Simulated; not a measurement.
# Ti(0001) / 5.0 Å / 1 layer Au(111) / 5.0 Å / Ti(0001) under bias

How does Ti(0001) / 5.0 Å / 1 layer Au(111) / 5.0 Å / Ti(0001) conduct as the bias rises, and where does the voltage fall?

Calculated with an electronic-structure code; plane-wave DFT, PBE, PAW files; density and current solved under bias between two reservoirs (Landauer), atoms on ideal sites.

### Step 1. Set-up

The cell holds 23 atoms: 22 Ti and 1 Au. Its edges and angles: a = 2.950 Å, b = 2.950 Å, c = 70.860 Å, α = 90.0°, β = 90.0°, γ = 120.0°. It derives from Ti and Au. Regions: left lead, 11 atoms (11 Ti); right lead, 11 atoms (11 Ti); film, 1 atom (1 Au). Vacuum lies along c.

### Step 2. With a voltage probe of 50 meV

The density is solved on a 8×8 mesh with one point along the slab's normal, since vacuum closes the cell; the transmission takes a finer 14×14 mesh, because tunnelling weighs small parts of the zone. The current is taken at 300 K, and the energy step of 0.036 eV resolves that Fermi function; the density is filled with the wider smearing of 0.1 eV, which the coarser mesh needs. The outer part of each lead acts as a reservoir. The middle film gets a voltage probe: a level width of 0.05 eV and a Fermi level of its own, at which no net current enters it.

The input, input.yaml:

```yaml
crystal:
  lattice:
    - [2.95, 0.0, 0.0]
    - [-1.475, 2.5547749412, 0.0]
    - [0.0, 0.0, 70.86]
  atoms:
    - { symbol: Ti, position: [0.3333333333, 0.6666666667, 0.0987863393] }
    - { symbol: Ti, position: [0.6666666667, 0.3333333333, 0.1318515382] }
    - { symbol: Ti, position: [0.3333333333, 0.6666666667, 0.1649167372] }
    - { symbol: Ti, position: [0.6666666667, 0.3333333333, 0.1979819362] }
    - { symbol: Ti, position: [0.3333333333, 0.6666666667, 0.2310471352] }
    - { symbol: Ti, position: [0.6666666667, 0.3333333333, 0.2641123342] }
    - { symbol: Ti, position: [0.3333333333, 0.6666666667, 0.2971775332] }
    - { symbol: Ti, position: [0.6666666667, 0.3333333333, 0.3302427321] }
    - { symbol: Ti, position: [0.3333333333, 0.6666666667, 0.3633079311] }
    - { symbol: Ti, position: [0.6666666667, 0.3333333333, 0.3963731301] }
    - { symbol: Ti, position: [0.3333333333, 0.6666666667, 0.4294383291] }
    - { symbol: Au, position: [0.6666666667, 0.3333333333, 0.5] }
    - { symbol: Ti, position: [0.3333333333, 0.6666666667, 0.5705616709] }
    - { symbol: Ti, position: [0.6666666667, 0.3333333333, 0.6036268699] }
    - { symbol: Ti, position: [0.3333333333, 0.6666666667, 0.6366920689] }
    - { symbol: Ti, position: [0.6666666667, 0.3333333333, 0.6697572679] }
    - { symbol: Ti, position: [0.3333333333, 0.6666666667, 0.7028224668] }
    - { symbol: Ti, position: [0.6666666667, 0.3333333333, 0.7358876658] }
    - { symbol: Ti, position: [0.3333333333, 0.6666666667, 0.7689528648] }
    - { symbol: Ti, position: [0.6666666667, 0.3333333333, 0.8020180638] }
    - { symbol: Ti, position: [0.3333333333, 0.6666666667, 0.8350832628] }
    - { symbol: Ti, position: [0.6666666667, 0.3333333333, 0.8681484618] }
    - { symbol: Ti, position: [0.3333333333, 0.6666666667, 0.9012136607] }
kpoints:
  mp_grid: { grid: [8, 8, 1] }
hamiltonian:
  xc: pbe
scf:
  occupations: { method: fermi_dirac, width: 0.1 }
  max_iter: 80
output:
  current_voltage:
    leads: [[4, 6], [16, 18]]
    bias: [0.5]
    kmesh: [14, 14]
    de: 0.036
    electrode_ends: [10, 12]
    voltage_probe: { sites: [11, 11], broadening: 0.05 }
  write_potential: true
  write_density: true
  volumetric_format: npy
```

The run is started by

```console
dft run input.yaml --threads 4 --pin off --max-ram 15360MiB --backend cpu --events-out ev --progress --plain --runs-dir out
```

Numbers of over 12 decimals in the logs are rounded to 6 here.

Log:

```text
Engine: dft, aarch64-unknown-linux-gnu
Pseudopotentials: kind: paw
Pseudopotential: Ti, paw, valence charge 12, recommended cutoff 420 eV (normal), Ti.paw
Pseudopotential: Au, paw, valence charge 19, recommended cutoff 420 eV (normal), Au.paw
Functional definition: PBE
  parameter kappa = 0.804
  parameter beta = 0.066725
  exchange = pbe_x(kappa = kappa, mu = beta*pi^2/3)
  correlation = pbe_c(beta = beta)
Crystal: 23 atoms, lattice volume = 534.042 Å³
Basis set: ecut = 420 eV, 10269 PW (Γ)
Bands: 170, of which v1, the nominal top of the filled ones, is band 142 counted from 1 (141 counted from 0)
Symmetry: 12 space group operations
Space group: P-6m2 (ITA 187), of the structure as read, at distance tolerance 8.1e-5 Å
k-points: 10 of 64 (time reversal used)
Non-local potential: Ti, projectors of the file, l = 0: 3, l = 1: 2, l = 2: 3, l = 3: 1
Non-local potential: Au, projectors of the file, l = 0: 3, l = 1: 2, l = 2: 2, l = 3: 1
PAW form: soft (Blöchl's): semilocal exchange-correlation on the pseudo side does not see the compensation charge
PAW one-centre angular grid: Ti, 590 points (default); XC on 64 Gauss nodes
PAW one-centre angular grid: Au, 590 points (default); XC on 64 Gauss nodes
Initial density: superposition of atomic densities (neutral atoms: chi_scale 0, normalization atom), corrected by the library's trained network
Initial wavefunctions: pseudopotential atomic-orbital guess
Functional: x = pbe(κ = 0.804, μ = 0.219515), c = pbe(β = 0.066725)
SCF iter   1: F=—  HF=-68138.492397 eV  |F-HF|=—  |Δ(HF+E_count)|=         —  Δρ=1.18e-2  dr2=3.08e1  ethr=1.77e-3  ⟨swp⟩=11.0  Hψ=8637  notcnv=0
preconditioner: auto → LDOS  [metal: Δε(μ)=0.020 eV  Ē_g=2.514 eV  σ=0.100 eV  W_gap=0.05  n_scr=54 (ndim 8)  ℏωp=16.0 eV  f_vac=0.194  D(μ)=31.89/eV (n_scr^D=368)  β→1.0]
SCF iter   2: F=—  HF=-68138.197532 eV  |F-HF|=—  |Δ(HF+E_count)|=   2.95e-1  Δρ=3.35e-3  dr2=2.98e-1  ethr=1.77e-3  ⟨swp⟩=2.6  Hψ=2414  notcnv=0
SCF iter   3: F=—  HF=-68138.189297 eV  |F-HF|=—  |Δ(HF+E_count)|=   8.24e-3  Δρ=3.13e-3  dr2=1.48e-1  ethr=1.05e-4  ⟨swp⟩=3.2  Hψ=3489  notcnv=0
SCF iter   4: F=—  HF=-68138.178438 eV  |F-HF|=—  |Δ(HF+E_count)|=   1.09e-2  Δρ=7.63e-4  dr2=2.99e-2  ethr=5.22e-5  ⟨swp⟩=3.7  Hψ=3585  notcnv=0
SCF iter   5: F=—  HF=-68138.178391 eV  |F-HF|=—  |Δ(HF+E_count)|=   4.71e-5  Δρ=2.00e-4  dr2=2.67e-3  ethr=1.06e-5  ⟨swp⟩=5.2  Hψ=3700  notcnv=0
SCF iter   6: F=—  HF=-68138.178681 eV  |F-HF|=—  |Δ(HF+E_count)|=   2.90e-4  Δρ=1.47e-4  dr2=5.59e-4  ethr=9.45e-7  ⟨swp⟩=3.4  Hψ=2802  notcnv=0
SCF iter   7: F=—  HF=-68138.178728 eV  |F-HF|=—  |Δ(HF+E_count)|=   4.67e-5  Δρ=3.48e-5  dr2=7.08e-5  ethr=1.98e-7  ⟨swp⟩=2.6  Hψ=2260  notcnv=0
SCF iter   8: F=—  HF=-68138.178945 eV  |F-HF|=—  |Δ(HF+E_count)|=   2.17e-4  Δρ=1.15e-5  dr2=3.80e-6  ethr=2.50e-8  ⟨swp⟩=3.3  Hψ=2597  notcnv=0
SCF iter   9: F=—  HF=-68138.178945 eV  |F-HF|=—  |Δ(HF+E_count)|=   5.51e-7  Δρ=6.01e-6  dr2=3.75e-6  ethr=1.34e-9  ⟨swp⟩=3.9  Hψ=2851  notcnv=0
SCF iter  10: F=—  HF=-68138.178945 eV  |F-HF|=—  |Δ(HF+E_count)|=   1.42e-7  Δρ=2.47e-6  dr2=2.05e-7  ethr=1.32e-9  ⟨swp⟩=1.9  Hψ=1841  notcnv=0
SCF iter  11: F=-68138.178945 eV  HF=-68138.178945 eV  |F-HF|=2.31e-9  |Δ(HF+E_count)|=   7.77e-9  Δρ=8.62e-7  dr2=8.09e-9  ethr=3.53e-11  ⟨swp⟩=9.8  Hψ=4048  notcnv=0
SCF 1 converged in 11 iterations: F = -68138.178945 eV  dr2 = 8.09e-9
  greatest PAW one-centre occupation: 1.000 electrons in one spin orbital (limit 2), on the Au atom at site 11 (counted from 0), in its partial waves of l = 0
bias +0 V, iteration  1: dr2 3.43e-2 eV, mean Fermi level 9.1367 eV
bias +0 V, iteration  2: dr2 1.20e-3 eV, mean Fermi level 9.1385 eV
bias +0 V, iteration  3: dr2 4.73e-4 eV, mean Fermi level 9.1381 eV
bias +0 V, iteration  4: dr2 2.37e-5 eV, mean Fermi level 9.1384 eV
bias +0 V, iteration  5: dr2 1.33e-6 eV, mean Fermi level 9.1386 eV
bias +0 V, iteration  6: dr2 2.67e-7 eV, mean Fermi level 9.1386 eV
bias +0 V, iteration  7: dr2 4.67e-8 eV, mean Fermi level 9.1387 eV
transmission: 96 of 912 steps passed
transmission: 188 of 912 steps passed
[...]
transmission: 912 of 912 steps passed
bias +0.5 V, iteration  1: dr2 1.38e3 eV, mean Fermi level 9.1062 eV
bias +0.5 V, iteration  2: dr2 8.52e1 eV, mean Fermi level 9.1487 eV
bias +0.5 V, iteration  3: dr2 1.18e1 eV, mean Fermi level 9.1431 eV
bias +0.5 V, iteration  4: dr2 2.00e-1 eV, mean Fermi level 9.1454 eV
bias +0.5 V, iteration  5: dr2 8.80e-3 eV, mean Fermi level 9.1446 eV
bias +0.5 V, iteration  6: dr2 1.21e-3 eV, mean Fermi level 9.1442 eV
bias +0.5 V, iteration  7: dr2 2.58e-4 eV, mean Fermi level 9.1440 eV
bias +0.5 V, iteration  8: dr2 2.72e-5 eV, mean Fermi level 9.1440 eV
bias +0.5 V, iteration  9: dr2 1.06e-6 eV, mean Fermi level 9.1440 eV
bias +0.5 V, iteration 10: dr2 8.35e-7 eV, mean Fermi level 9.1440 eV
bias +0.5 V, iteration 11: dr2 7.55e-8 eV, mean Fermi level 9.1440 eV
transmission: 96 of 912 steps passed
transmission: 188 of 912 steps passed
[...]
transmission: 912 of 912 steps passed
bias +0.5 V, iteration  1: dr2 6.76e-2 eV, mean Fermi level 9.1450 eV
bias +0.5 V, iteration  2: dr2 3.05e-3 eV, mean Fermi level 9.1465 eV
bias +0.5 V, iteration  3: dr2 3.98e-4 eV, mean Fermi level 9.1469 eV
bias +0.5 V, iteration  4: dr2 1.74e-4 eV, mean Fermi level 9.1474 eV
bias +0.5 V, iteration  5: dr2 7.12e-6 eV, mean Fermi level 9.1474 eV
bias +0.5 V, iteration  6: dr2 8.80e-7 eV, mean Fermi level 9.1474 eV
bias +0.5 V, iteration  7: dr2 7.76e-8 eV, mean Fermi level 9.1474 eV
transmission: 96 of 912 steps passed
transmission: 188 of 912 steps passed
[...]
transmission: 912 of 912 steps passed
bias +0.5 V, iteration  1: dr2 9.59e-3 eV, mean Fermi level 9.1470 eV
bias +0.5 V, iteration  2: dr2 1.00e-3 eV, mean Fermi level 9.1462 eV
bias +0.5 V, iteration  3: dr2 1.82e-4 eV, mean Fermi level 9.1457 eV
bias +0.5 V, iteration  4: dr2 4.32e-5 eV, mean Fermi level 9.1456 eV
bias +0.5 V, iteration  5: dr2 1.14e-6 eV, mean Fermi level 9.1456 eV
bias +0.5 V, iteration  6: dr2 2.94e-7 eV, mean Fermi level 9.1456 eV
bias +0.5 V, iteration  7: dr2 8.21e-8 eV, mean Fermi level 9.1456 eV
transmission: 96 of 912 steps passed
transmission: 188 of 912 steps passed
[...]
transmission: 912 of 912 steps passed
bias +0.5 V, iteration  1: dr2 8.04e-5 eV, mean Fermi level 9.1456 eV
bias +0.5 V, iteration  2: dr2 7.37e-6 eV, mean Fermi level 9.1457 eV
bias +0.5 V, iteration  3: dr2 7.80e-7 eV, mean Fermi level 9.1457 eV
bias +0.5 V, iteration  4: dr2 3.44e-7 eV, mean Fermi level 9.1457 eV
bias +0.5 V, iteration  5: dr2 1.99e-8 eV, mean Fermi level 9.1457 eV
transmission: 96 of 912 steps passed
transmission: 188 of 912 steps passed
[...]
transmission: 912 of 912 steps passed
WARN: The output density's exchange-correlation potential varies sharply where the density is thin. Do not read a vacuum level from v_tot or v_xc, or from such a field of the output density. On a cell that repeats whose density bears no net charge and no dipole along the vacuum's axis use v_es (v_loc + v_h of the components); under efield.dipole_correction with no amplitude use v_es + v_field, which holds any externa [...]
SCF converged after 11 iterations
Free energy (F): -68138.178945 eV
Harris-Foulkes:  -68138.178945 eV  (|F-HF|=2.31e-9)
Internal energy: -68137.107127 eV  (E = F + TS)
E sigma→0 (E₀):  -68137.643036 eV
Entropy (-TS):   -1.071819 eV (-46.601 meV/atom)
Fermi energy:    9.138307 eV
--- Per-component energies (eV) ---
  E_band       = -4968.742503
  E_kinetic    = 6578.516953
  E_local      = -256784.392517  (includes V_loc(G=0)·N_el)
  E_nonlocal   = 255.423299
  E_hartree    = 126022.872131
  E_xc         = -2361.640069
  E_vxc        = -2943.195959  (∫ρ·V_xc dr)
  E_paw        = -32753.280970  (= ΣΔE_a)
  E_vpaw       = -4120.853376  (= ΣTr[D̂ρ^β])
  E_aug_tail   = 0.004087  (compensation charges beyond the density's cutoff)
  E_ewald      = 90905.389959
  E_smearing   = -1.071819  (= −TS)
  E_closure    = 0.000000  (closes the sum)
  Σ components = -68138.178945   (vs F -68138.178945, Δ=0.00e0)
--- Band table (eV; the first three rows and the last of 10) ---
  k-point 0: bands = [... 138 lower, 9.7887, 9.7887, 9.7887, 9.7887, 9.7937, 9.7937, 9.7937, 9.7937, ... 24 higher]
  k-point 1: bands = [... 138 lower, 9.4247, 9.4248, 9.4867, 9.4916, 9.5282, 9.5355, 9.5525, 9.5725, ... 24 higher]
  k-point 2: bands = [... 138 lower, 8.8825, 8.8832, 9.0986, 9.0993, 9.1017, 9.1209, 9.4268, 9.4288, ... 24 higher]
  k-point 9: bands = [... 138 lower, 8.6317, 8.8356, 8.8357, 8.8982, 8.8982, 9.0402, 9.0402, 9.1013, ... 24 higher]
--- Current–voltage curve ---
  leads      : [4, 6] from 7.00 to 30.43 and [16, 18] from 40.43 to 63.86 Å, reservoirs outside 21.91 and 48.95
  electrodes : end at 30.43 and 40.43 Å
  density    : 429 bands, filled at a thermal energy of 1.000e-1 eV; current at 300 K
  bias (V)   current (A)   every other point   every other energy   edges, levels   drop (V)   electrons moved   misfit (meV)   iterations
        +0      0.0000e0            0.0000e0             0.0000e0        0.0000e0     +0.000            0.00e0           45.1   7
      +0.5     7.9927e-7           7.0929e-7            8.0161e-7       2.5966e-9     +0.483           4.10e-3           49.0   30
  At 0 V the conductance is 4.6893e-6 S, 6.2220e13 S/m².
```

Run time: 19 min. Hardware: 4 threads of Arm Neoverse V1, shared host; peak memory 5.6 GiB; 70 min of CPU time.

This step gave:

| Property | Result |
| --- | --- |
| free energy | -68138.1789 eV |
| energy at zero smearing | -68137.6430 eV |
| Fermi energy | 9.138 eV |
| conductance at 0 V | 6.22e13 S/m² |
| conductance at 0 V per cell | 0.06052 G₀ |
| current at 0.5 V | 7.99e-7 A |
| voltage drop at 0.5 V | 0.4830 V |
| cell area | 7.537 Å² |
| I/V at the lowest positive bias, per cell | 0.02063 G₀ |

Cell area 7.537 Å². The current through one cell, I by bias:

```csv
bias (V),"current through one cell, I (μA)"
0.000,0
0.500,0.799
```

Curves for up to five of the biases; the window between the two Fermi levels is ±V/2. Transmission per spin, zone mean against energy, zero at the mean Fermi level; read off at these points:

```csv
energy (eV),0 V,0.5 V
-0.540,-,9.5e-4
-0.504,-,8.7e-4
-0.468,-,0.00164
-0.432,-,0.00265
-0.396,-,0.00306
-0.360,-,0.00276
-0.324,-,0.00208
-0.288,0.0174,0.00138
-0.252,0.0258,0.00103
-0.216,0.0359,0.00751
-0.180,0.0403,0.0103
-0.144,0.0557,0.00847
-0.108,0.0515,0.0304
-0.072,0.0429,0.0157
-0.036,0.0471,0.00988
0.000,0.0662,0.00625
0.036,0.0649,0.00327
0.072,0.0632,0.0538
0.108,0.0586,0.0402
0.144,0.0475,0.0355
0.180,0.0505,0.0344
0.216,0.0583,0.0316
0.252,0.0398,0.0257
0.288,0.0361,0.0261
0.324,-,0.0247
0.360,-,0.0446
0.396,-,0.0224
0.432,-,0.0163
0.468,-,0.0134
0.504,-,0.00911
0.540,-,0.0135
```

The open channels of the leads at 0 V, zone mean by energy, zero at the Fermi level:

```csv
energy (eV),channels left,channels right
-0.288,0.582,0.582
-0.252,0.582,0.582
-0.216,0.429,0.429
-0.180,0.459,0.459
-0.144,0.551,0.551
-0.108,0.735,0.735
-0.072,0.704,0.704
-0.036,0.643,0.643
0.000,0.653,0.653
0.036,0.653,0.653
0.072,0.592,0.592
0.108,0.617,0.617
0.144,0.745,0.745
0.180,1.05,1.05
0.216,1.05,1.05
0.252,1.02,1.02
0.288,0.990,0.990
```

Table of Hartree potential energy less that at 0 V, planar mean, 0.5 V by z:

```csv
z (Å),"Hartree potential energy less that at 0 V, planar mean, 0.5 V (eV)"
0.0,0.00761
2.5,0.141
5.0,0.256
7.5,0.257
10.0,0.257
12.5,0.257
15.0,0.255
17.5,0.252
20.0,0.250
22.5,0.245
25.0,0.239
27.5,0.245
30.0,0.247
32.5,0.109
35.0,-0.0739
37.5,-0.134
40.0,-0.230
42.5,-0.229
45.0,-0.235
47.5,-0.237
50.0,-0.236
52.5,-0.239
55.0,-0.241
57.5,-0.242
60.0,-0.243
62.5,-0.243
65.0,-0.251
67.5,-0.172
70.0,-0.0386
```

The biased cycles converged, and the potential of a lead differs from one period to the next by at most 49 meV, within some hundredths of an eV as wanted.

By hand: at 0.5 V the transmission averages 0.0221 per spin between −V/2 and V/2, so I ≈ G0 T V = 7.748×10⁻⁵ S × 0.0221 × 0.5 V = 8.6e-7 A, against 8.0e-7 A from the program's sum. The listed transmission is the coherent part alone; the rest of the current passes by way of the voltage probe.

(Part 1 of 2 ends here.)

[Logs are printed without paths, hosts, clocks, repeated set-up lines and the standing remarks that a program may print on its own settings, such as how far it seeks lower states.]

[Hosts, paths, dates, database ids (printed as entryN), source tags and the programs' standing remarks are cut or masked in the printed files.]
